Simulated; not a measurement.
## The alpha-In2Te3 ferroelectric layer monolayer under a gate

How does the alpha-In2Te3 ferroelectric layer monolayer take up charge from its gate?

Calculated with an electronic-structure code; plane-wave DFT, PBE-D3(BJ), built-in PAW.

## (1) Set-up

The cell holds 5 atoms: 3 Te and 2 In. Its edges and angles: a = 4.400 Å, b = 4.400 Å, c = 45.752 Å, α = 90.0°, β = 90.0°, γ = 120.0°. Vacuum lies along c.

## (2) Relaxation

The starting cell is a guess, so the in-plane lattice and the atoms are relaxed first, with the slab cut off from its images along the normal.

The input, input.yaml:

```yaml
crystal:
  lattice:
    - [4.4, 0.0, 0.0]
    - [-2.2, 3.8105117767, 0.0]
    - [0.0, 0.0, 45.7523847111]
  atoms:
    - { symbol: Te, position: [0.0, 0.0, 0.4196502569] }
    - { symbol: In, position: [0.3333333333, 0.6666666667, 0.4511199784] }
    - { symbol: Te, position: [0.3333333333, 0.6666666667, 0.5123189742] }
    - { symbol: In, position: [0.6666666667, 0.3333333333, 0.5530287628] }
    - { symbol: Te, position: [0.0, 0.0, 0.5803497431] }
  periodic: [true, true, false]
kpoints:
  mp_grid: { grid: [12, 12, 1] }
hamiltonian:
  xc: pbe
  dispersion: d3bj
scf:
  occupations: { method: fermi_dirac, width: 0.05 }
  convergence: { dr2_threshold: 1.0e-09 }
relax:
  f_tol: 0.004
  max_steps: 90
  cell: {}
output:
  write_potential: true
  write_density: true
  volumetric_format: npy
```

On the command line:

```console
$ dft run input.yaml --threads 4 --pin off --max-ram 16384MiB --backend cpu --events-out ev --progress --plain --runs-dir out
```

Numbers of over 12 decimals in the logs are rounded to 6 here.

Output:

```text
Warning: relax.cell: scf.convergence.dr2_threshold = 1e-9 eV is looser than the 1.66054889835e-10 eV advised for a relaxation that steers and ends on the stress (1e-10 eV for each atom of the cell: 5, times the square of relax.cell.stress_2d_tol = 0.05 N/m over 17.4 Å (the atoms' height at the walk's start and 5 Å past either face), 2.881e-2 GPa, over a crystal's default 0.05). What an SCF threshold leaves in a stress goes as its square root, and in the free energy as the threshold itself, and one threshold admits the most on a small cell: [figures from the program's tests cut] Set scf.convergence.dr2_threshold to 1.66054889835e-10 eV or tighter. [rest of the remark cut]
Engine: dft, aarch64-unknown-linux-gnu
Pseudopotentials: kind: paw
Pseudopotential: Te, paw, valence charge 16, recommended cutoff 420 eV (normal), Te.paw
Pseudopotential: In, paw, valence charge 13, recommended cutoff 420 eV (normal), In.paw
Functional definition: PBE
  parameter kappa = 0.804
  parameter beta = 0.066725
  exchange = pbe_x(kappa = kappa, mu = beta*pi^2/3)
  correlation = pbe_c(beta = beta)
Crystal: 5 atoms, lattice volume = 767.096 Å³
Basis set: ecut = 420 eV, 15135 PW (Γ), exchange–correlation on 60×60×640 points (8 copies of the dense FFT grid, shifted against one another)
Bands: 45, of which v1, the nominal top of the filled ones, is band 37 counted from 1 (36 counted from 0)
Symmetry: 6 space group operations
Space group: P3m1 (ITA 156), of the structure as read, at distance tolerance 9.2e-5 Å
k-points: 19 of 144 (time reversal used)
Non-local potential: Te, projectors of the file, l = 0: 2, l = 1: 2, l = 2: 2, l = 3: 2
Non-local potential: In, projectors of the file, l = 0: 2, l = 1: 2, l = 2: 2, l = 3: 2
PAW form: soft (Blöchl's): semilocal exchange-correlation on the pseudo side does not see the compensation charge
PAW one-centre angular grid: Te, 590 points (default); XC on 64 Gauss nodes
PAW one-centre angular grid: In, 590 points (default); XC on 64 Gauss nodes
Initial density: superposition of atomic densities (neutral atoms: chi_scale 0, normalization atom), corrected by the library's trained network
Initial wavefunctions: pseudopotential atomic-orbital guess
Functional: x = pbe(κ = 0.804, μ = 0.219515), c = pbe(β = 0.066725)
SCF iter   1: F=—  HF=-32138.142026 eV  |F-HF|=—  |Δ(HF+E_count)|=         —  Δρ=8.70e-4  dr2=6.58e-2  ethr=1.77e-3  ⟨swp⟩=13.3  Hψ=5094  notcnv=0  defer=22
preconditioner: auto → Resta (q_TF=auto, 1.848 Å⁻¹)  ε∞=1.5  [insulator: Δε(μ)=0.755 eV  Ē_g=12.727 eV  σ=0.050 eV  W_gap=1.00  n_scr=104 (ndim 8)  ℏωp=8.9 eV  f_vac=0.752  D(μ)=0.00/eV (n_scr^D=0)  ε∞_Penn≈1.5  vacuum switching on, ρ_ref=1.2e-2 e/Å³]
SCF iter   2: F=—  HF=-32138.176961 eV  |F-HF|=—  |Δ(HF+E_count)|=   3.49e-2  Δρ=1.62e-3  dr2=6.50e-1  ethr=8.89e-5  ⟨swp⟩=5.7  Hψ=2096  notcnv=0  defer=33
SCF iter   3: F=—  HF=-32138.133873 eV  |F-HF|=—  |Δ(HF+E_count)|=   4.31e-2  Δρ=4.46e-4  dr2=3.23e-2  ethr=8.89e-5  ⟨swp⟩=4.9  Hψ=1716  notcnv=0  defer=41
SCF iter   4: F=—  HF=-32138.131710 eV  |F-HF|=—  |Δ(HF+E_count)|=   2.16e-3  Δρ=2.32e-4  dr2=1.24e-3  ethr=4.36e-5  ⟨swp⟩=2.3  Hψ=1051  notcnv=0  defer=39
SCF iter   5: F=—  HF=-32138.131825 eV  |F-HF|=—  |Δ(HF+E_count)|=   1.15e-4  Δρ=1.07e-4  dr2=1.16e-4  ethr=1.67e-6  ⟨swp⟩=3.1  Hψ=1282  notcnv=0  defer=39
SCF iter   6: F=—  HF=-32138.131916 eV  |F-HF|=—  |Δ(HF+E_count)|=   9.06e-5  Δρ=3.97e-5  dr2=2.33e-5  ethr=1.56e-7  ⟨swp⟩=2.9  Hψ=1568  notcnv=0  defer=39
SCF iter   7: F=—  HF=-32138.131925 eV  |F-HF|=—  |Δ(HF+E_count)|=   9.77e-6  Δρ=1.35e-5  dr2=2.28e-6  ethr=3.15e-8  ⟨swp⟩=2.6  Hψ=1363  notcnv=0  defer=39
SCF iter   8: F=—  HF=-32138.132029 eV  |F-HF|=—  |Δ(HF+E_count)|=   1.03e-4  Δρ=4.56e-6  dr2=2.89e-7  ethr=3.08e-9  ⟨swp⟩=2.8  Hψ=1592  notcnv=0  defer=39
SCF iter   9: F=—  HF=-32138.132029 eV  |F-HF|=—  |Δ(HF+E_count)|=   1.92e-7  Δρ=1.97e-6  dr2=3.96e-8  ethr=3.90e-10  ⟨swp⟩=3.1  Hψ=1736  notcnv=0  defer=39
SCF iter  10: F=—  HF=-32138.132029 eV  |F-HF|=—  |Δ(HF+E_count)|=   9.97e-8  Δρ=5.96e-7  dr2=3.21e-9  ethr=5.35e-11  ⟨swp⟩=3.8  Hψ=1906  notcnv=0  defer=39
SCF iter  11: F=-32138.132029 eV  HF=-32138.132029 eV  |F-HF|=1.16e-9  |Δ(HF+E_count)|=   7.86e-9  Δρ=1.73e-7  dr2=7.86e-10  ethr=1.35e-12  ⟨swp⟩=11.1  Hψ=5666  notcnv=0
SCF 1 converged in 11 iterations: F = -32138.132029 eV  dr2 = 7.86e-10
  greatest PAW one-centre occupation: 0.998 electrons in one spin orbital (limit 2), on the Te atom at site 2 (counted from 0), in its partial waves of l = 2
relax step   1: F+E_penalty+E_count = -32138.13202894 eV  Δ(F+E_penalty+E_count) = +0.000e0 eV  max|allowed force component| = 1.133e0 eV/Å  Δτ_max = 0.0000 Å  P = -0.642 N/m  Ω = 767.096 Å³  fix = [c, alpha, beta]  reactions: c -0.000 N/m  (11 SCF iters, accepted)
Crystal: 5 atoms, lattice volume = 758.779 Å³
Basis set: ecut = 420 eV, 14955 PW (Γ), exchange–correlation on 60×60×640 points (8 copies of the dense FFT grid, shifted against one another)
Initial density: handed on by an earlier stage of this run
Initial wavefunctions: those handed on with the density
iter 1 solved again at ethr=8.98e-4 eV; its pass at ethr=3.10e-3 eV (dr2=6.65e-1 eV) is discarded
SCF iter   1: F=—  HF=-32138.292633 eV  |F-HF|=—  |Δ(HF+E_count)|=         —  Δρ=3.55e-3  dr2=6.70e-1  ethr=8.98e-4  ⟨swp⟩=2.4  Hψ=4889  notcnv=0
preconditioner: auto → Resta (q_TF=auto, 1.851 Å⁻¹)  ε∞=1.5  [insulator: Δε(μ)=0.673 eV  Ē_g=12.728 eV  σ=0.050 eV  W_gap=1.00  n_scr=92 (ndim 8)  ℏωp=8.9 eV  f_vac=0.751  D(μ)=0.01/eV (n_scr^D=0)  ε∞_Penn≈1.5  vacuum switching on, ρ_ref=1.2e-2 e/Å³]
SCF iter   2: F=—  HF=-32139.174711 eV  |F-HF|=—  |Δ(HF+E_count)|=   8.82e-1  Δρ=1.07e-2  dr2=4.25e1  ethr=8.98e-4  ⟨swp⟩=5.6  Hψ=2523  notcnv=0  defer=43  recentre
preconditioner: auto → LDOS  [metal: Δε(μ)=0.043 eV  Ē_g=12.451 eV  σ=0.050 eV  W_gap=0.21  n_scr=92 (ndim 8)  ℏωp=8.9 eV  f_vac=0.751  D(μ)=4.30/eV (n_scr^D=14)  β→1.0]
SCF iter   3: F=—  HF=-32138.270806 eV  |F-HF|=—  |Δ(HF+E_count)|=   9.04e-1  Δρ=2.92e-3  dr2=5.07e-1  ethr=8.98e-4  ⟨swp⟩=5.7  Hψ=1653  notcnv=0  defer=34
SCF iter   4: F=—  HF=-32138.235283 eV  |F-HF|=—  |Δ(HF+E_count)|=   3.55e-2  Δρ=2.30e-3  dr2=1.55e-1  ethr=6.85e-4  ⟨swp⟩=3.3  Hψ=1243  notcnv=0  defer=43
SCF iter   5: F=—  HF=-32138.213595 eV  |F-HF|=—  |Δ(HF+E_count)|=   2.17e-2  Δρ=8.39e-4  dr2=3.13e-2  ethr=2.10e-4  ⟨swp⟩=4.7  Hψ=1416  notcnv=0  defer=46
SCF iter   6: F=—  HF=-32138.214884 eV  |F-HF|=—  |Δ(HF+E_count)|=   1.29e-3  Δρ=4.49e-4  dr2=5.83e-2  ethr=4.23e-5  ⟨swp⟩=3.6  Hψ=1518  notcnv=0  defer=33
[...]
SCF iter  11: F=-32138.294531 eV  HF=-32138.294531 eV  |F-HF|=1.46e-11  |Δ(HF+E_count)|=   1.46e-9  Δρ=1.62e-7  dr2=3.38e-10  ethr=1.35e-12  ⟨swp⟩=11.3  Hψ=5752  notcnv=0
SCF 3 converged in 11 iterations: F = -32138.294531 eV  dr2 = 3.38e-10
relax step   3: F+E_penalty+E_count = -32138.29453068 eV  Δ(F+E_penalty+E_count) = -8.387e-2 eV  max|allowed force component| = 5.750e-2 eV/Å  Δτ_max = 0.1089 Å  P = -0.634 N/m  Ω = 754.720 Å³  energy of the carried Pulay correction = +5.324e-4 eV  fix = [c, alpha, beta]  reactions: c -0.000 N/m  (11 SCF iters, accepted)
[...]
relax step   4: F+E_penalty+E_count = -32138.29934919 eV  Δ(F+E_penalty+E_count) = -4.819e-3 eV  max|allowed force component| = 3.354e-2 eV/Å  Δτ_max = 0.0208 Å  P = -0.282 N/m  Ω = 747.162 Å³  energy of the carried Pulay correction = +8.647e-4 eV  fix = [c, alpha, beta]  reactions: c -0.000 N/m  (10 SCF iters, accepted)
[...]
relax step   5: F+E_penalty+E_count = -32138.30055202 eV  Δ(F+E_penalty+E_count) = -1.203e-3 eV  max|allowed force component| = 9.361e-3 eV/Å  Δτ_max = 0.0032 Å  P = +0.014 N/m  Ω = 742.337 Å³  energy of the carried Pulay correction = +1.080e-3 eV  fix = [c, alpha, beta]  reactions: c +0.000 N/m  (9 SCF iters, accepted)
[...]
relax step   6: F+E_penalty+E_count = -32138.30055725 eV  Δ(F+E_penalty+E_count) = -5.225e-6 eV  max|allowed force component| = 4.522e-3 eV/Å  Δτ_max = 0.0015 Å  P = +0.003 N/m  Ω = 742.390 Å³  energy of the carried Pulay correction = +1.077e-3 eV  fix = [c, alpha, beta]  reactions: c +0.000 N/m  (7 SCF iters, accepted)
[...]
relax step   7: F+E_penalty+E_count = -32138.30055779 eV  Δ(F+E_penalty+E_count) = -5.393e-7 eV  max|allowed force component| = 3.987e-4 eV/Å  Δτ_max = 0.0003 Å  P = +0.001 N/m  Ω = 742.402 Å³  energy of the carried Pulay correction = +1.077e-3 eV  fix = [c, alpha, beta]  reactions: c +0.000 N/m  (6 SCF iters, accepted)
Initial wavefunctions: pseudopotential atomic-orbital guess (no wavefunctions were taken with the density)
iter 1 solved again at ethr=1.39e-6 eV; its pass at ethr=3.10e-3 eV (dr2=1.03e-3 eV) is discarded
SCF iter   1: F=—  HF=-32138.299375 eV  |F-HF|=—  |Δ(HF+E_count)|=         —  Δρ=2.15e-5  dr2=6.47e-7  ethr=1.39e-6  ⟨swp⟩=4.7  Hψ=8037  notcnv=0
eigensolver tolerance schedule: the retry pair's looser diagonalisation over-reported the residual by 1591.83 of it (diagonalisation noise at 2.51 of the residual, at the tolerance the schedule requests for it); recorded, not acted on — ethr = c·dr2/N_el stays at c = 1.0e-1
preconditioner: auto → Resta (q_TF=auto, 1.858 Å⁻¹)  ε∞=1.5  [insulator: Δε(μ)=0.717 eV  Ē_g=12.780 eV  σ=0.050 eV  W_gap=1.00  n_scr=92 (ndim 8)  ℏωp=9.0 eV  f_vac=0.751  D(μ)=0.00/eV (n_scr^D=0)  ε∞_Penn≈1.5  vacuum switching on, ρ_ref=1.2e-2 e/Å³]
SCF iter   2: F=—  HF=-32138.299489 eV  |F-HF|=—  |Δ(HF+E_count)|=   1.14e-4  Δρ=9.92e-6  dr2=1.82e-7  ethr=8.74e-10  ⟨swp⟩=4.3  Hψ=2692  notcnv=0
SCF iter   3: F=—  HF=-32138.299489 eV  |F-HF|=—  |Δ(HF+E_count)|=   2.33e-7  Δρ=3.58e-6  dr2=5.56e-7  ethr=2.46e-10  ⟨swp⟩=3.4  Hψ=1647  notcnv=0
SCF iter   4: F=—  HF=-32138.299489 eV  |F-HF|=—  |Δ(HF+E_count)|=   5.31e-8  Δρ=2.84e-6  dr2=1.19e-6  ethr=2.46e-10  ⟨swp⟩=2.3  Hψ=1267  notcnv=0
SCF iter   5: F=—  HF=-32138.299489 eV  |F-HF|=—  |Δ(HF+E_count)|=   7.29e-8  Δρ=1.01e-6  dr2=3.31e-8  ethr=2.46e-10  ⟨swp⟩=2.2  Hψ=990  notcnv=0
SCF iter   6: F=—  HF=-32138.299489 eV  |F-HF|=—  |Δ(HF+E_count)|=   2.95e-9  Δρ=3.89e-7  dr2=1.35e-9  ethr=4.47e-11  ⟨swp⟩=2.4  Hψ=1221  notcnv=0
SCF iter   7: F=-32138.299489 eV  HF=-32138.299489 eV  |F-HF|=6.91e-11  |Δ(HF+E_count)|=  4.00e-10  Δρ=1.63e-7  dr2=2.36e-10  ethr=1.35e-12  ⟨swp⟩=14.1  Hψ=6183  notcnv=0
SCF 8 converged in 7 iterations: F = -32138.299489 eV  dr2 = 2.36e-10
relax step   8: F+E_penalty+E_count = -32138.29948942 eV  Δ(F+E_penalty+E_count) = +1.068e-3 eV  max|allowed force component| = 4.541e-4 eV/Å  Δτ_max = 0.0000 Å  P = -0.001 N/m  Ω = 742.402 Å³  fix = [c, alpha, beta]  reactions: c -0.000 N/m  stress off target by 6.56e-4 N/m on what of the cell is left free  SCF on the basis re-selected at this cell (its energy is not comparable with the rows above)  (7 SCF iters)
basis re-selected at this cell: Δ(F+E_penalty+E_count) = +1.068e-3 eV, ΔP = -0.001 N/m vs the last step (what re-selecting the basis moved, of the pressure what is left beyond the Pulay correction that the steps carried, after the strain that the cell walked since its last selection, with what the two solves' SCF thresholds leave and, on support functions, any second-order correction that the steps lacked; it is no m [...]
WARN: The input density's exchange-correlation potential varies sharply where the density is thin. Do not read a vacuum level from v_tot or v_xc, or from such a field of the output density. On a cell that repeats whose density bears no net charge and no dipole along the vacuum's axis use v_es (v_loc + v_h of the components); under efield.dipole_correction with no amplitude use v_es + v_field, which holds any external [...]
SCF converged after 7 iterations
Free energy (F): -32138.299489 eV
Harris-Foulkes:  -32138.299489 eV  (|F-HF|=6.91e-11)
Internal energy: -32138.299432 eV  (E = F + TS)
E sigma→0 (E₀):  -32138.299461 eV
Entropy (-TS):   -0.000058 eV (-0.012 meV/atom)
Fermi energy:    -4.622461 eV
--- Per-component energies (eV) ---
  E_band       = -1859.647560
  E_kinetic    = 1026.400982
  E_local      = -256793.772652  (includes V_loc(G=0)·N_el)
  E_nonlocal   = -195.007245
  E_hartree    = 128180.764443
  E_xc         = -801.683325
  E_vxc        = -508.629568  (∫ρ·V_xc dr)
  E_paw        = -22299.093351  (= ΣΔE_a)
  E_vpaw       = -1750.169366  (= ΣTr[D̂ρ^β])
  E_aug_tail   = -0.000520  (compensation charges beyond the density's cutoff)
  E_ewald      = 118745.503954
  E_disp       = -1.411719  (pairwise vdW)
  E_smearing   = -0.000058  (= −TS)
  E_closure    = -0.000000  (closes the sum)
  Σ components = -32138.299489   (vs F -32138.299489, Δ=0.00e0)
--- Forces (eV/Å), atoms counted from 1 ---
  atom   1  Te    -0.00000000    -0.00000000    -0.00000914
  atom   2  In     0.00000000     0.00000000     0.00024630
  atom   3  Te    -0.00000000    -0.00000000    -0.00045368
  atom   4  In     0.00000000     0.00000000     0.00001472
  atom   5  Te     0.00000000     0.00000000     0.00020404
  max |Σ_I F_I| component: 2.24e-6 eV/Å
--- 2D stress c σ (N/m, compression-positive) ---
       -0.000656      -0.000000      -0.000000
       -0.000000      -0.000656       0.000000
       -0.000000       0.000000      -0.000000
  P = ½ c Tr σ = -0.0007 N/m
--- Band table (eV; the first three rows and the last of 19) ---
  k-point 0: bands = [... 33 lower, -5.3817, -5.3817, -5.1394, -5.1394, -4.2993, -3.4906, -2.0191, -1.4097, ... 4 higher]
  k-point 1: bands = [... 33 lower, -5.8437, -5.5943, -5.3729, -5.0491, -3.9571, -3.1600, -1.7727, -1.6301, ... 4 higher]
  k-point 2: bands = [... 33 lower, -6.1906, -5.9446, -5.8138, -5.0160, -3.6219, -2.9349, -2.0622, -1.3133, ... 4 higher]
  k-point 18: bands = [... 33 lower, -7.4138, -7.1056, -6.7075, -5.5200, -3.5422, -3.3618, -1.8420, -1.0241, ... 4 higher]
  the weakly bound empty levels are not read free of the cell's end (no_gap_told)
--- Relaxed structure (7 steps of the walk, 7 accepted, 1 SCFs on fresh bases) ---
  F+E_penalty+E_count = -32138.29948942 eV   max|allowed force component| = 4.541e-4 eV/Å   (the final SCF, on the basis selected at the relaxed cell)
  cell:  # Å, volume = 742.4018 Å³
    - [4.328599, 0.0, 0]
    - [-2.164299, 3.748676, 0]
    - [0, 0, 45.7523847111]
  atoms:
    - { symbol: Te, position: [-1.3656693990059541e-17, -3.3306690739077814e-17, 0.421140] }
    - { symbol: In, position: [0.333333, 0.666667, 0.451369] }
    - { symbol: Te, position: [0.333333, 0.666667, 0.511129] }
    - { symbol: In, position: [0.666667, 0.333333, 0.550189] }
    - { symbol: Te, position: [-1.303973063153311e-17, -3.3306690739077814e-17, 0.582641] }
```

Wall time 2.5 min (4 threads of Arm Neoverse V1, shared host); peak memory 1.3 GiB.

Step by step:

```
step  energy less that of the first step (eV)  largest force component (eV/Å)  volume (Å³)
   1                                   0.0000                          1.1332       767.10
   2                                  -0.0786                          0.8430       758.78
   3                                  -0.1625                          0.0575       754.72
   4                                  -0.1673                          0.0335       747.16
   5                                  -0.1685                          0.0094       742.34
   6                                  -0.1685                          0.0045       742.39
   7                                  -0.1685                          0.0004       742.40
  8*                                  -0.1675                          0.0005       742.40
```

Relaxation steps marked * repeat the geometry before them on a plane-wave basis chosen anew for their cell, so energy and pressure can jump there.

The run keeps the 6 symmetry operations that it works with, so distortions that break them were not tested.

| cell as run | before | after | change |
| --- | --- | --- | --- |
| a (Å) | 4.400 | 4.329 | -1.6 % |
| b (Å) | 4.400 | 4.329 | -1.6 % |

The atoms that moved most (Å, along periodic axes as changes of fractional coordinates times the final cell, across vacuum about the mean position):

```
atom     dx     dy      dz  length
 In4  0.000  0.000  -0.130   0.130
 Te5  0.000  0.000   0.105   0.105
 Te1  0.000  0.000   0.068   0.068
 Te3  0.000  0.000  -0.054   0.054
 In2  0.000  0.000   0.011   0.011
```

The relaxed structure:

```xyz
5
Lattice="4.3286 0.0000 0.0000 -2.1643 3.7487 0.0000 0.0000 0.0000 45.7524" Properties=species:S:1:pos:R:3
Te    0.0000    0.0000   19.2681
In    0.0000    2.4991   20.6512
Te    0.0000    2.4991   23.3854
In    2.1643    1.2496   25.1725
Te    0.0000    0.0000   26.6572
```

The lattice constant a goes from 4.400 to 4.329 Å.

(Part 1 of 3 ends here.)

[Logs are printed without paths, hosts, clocks, repeated set-up lines and the standing remarks that a program may print on its own settings, such as how far it seeks lower states.]

[Hosts, paths, dates, database ids (printed as entryN), source tags and the programs' standing remarks are cut or masked in the printed files.]

[Maps of the electrostatic potential energy from the program leave out the sawtooth potential of an applied field or a dipole correction, so their vacuum need not be flat; planar profiles and work functions include it.]
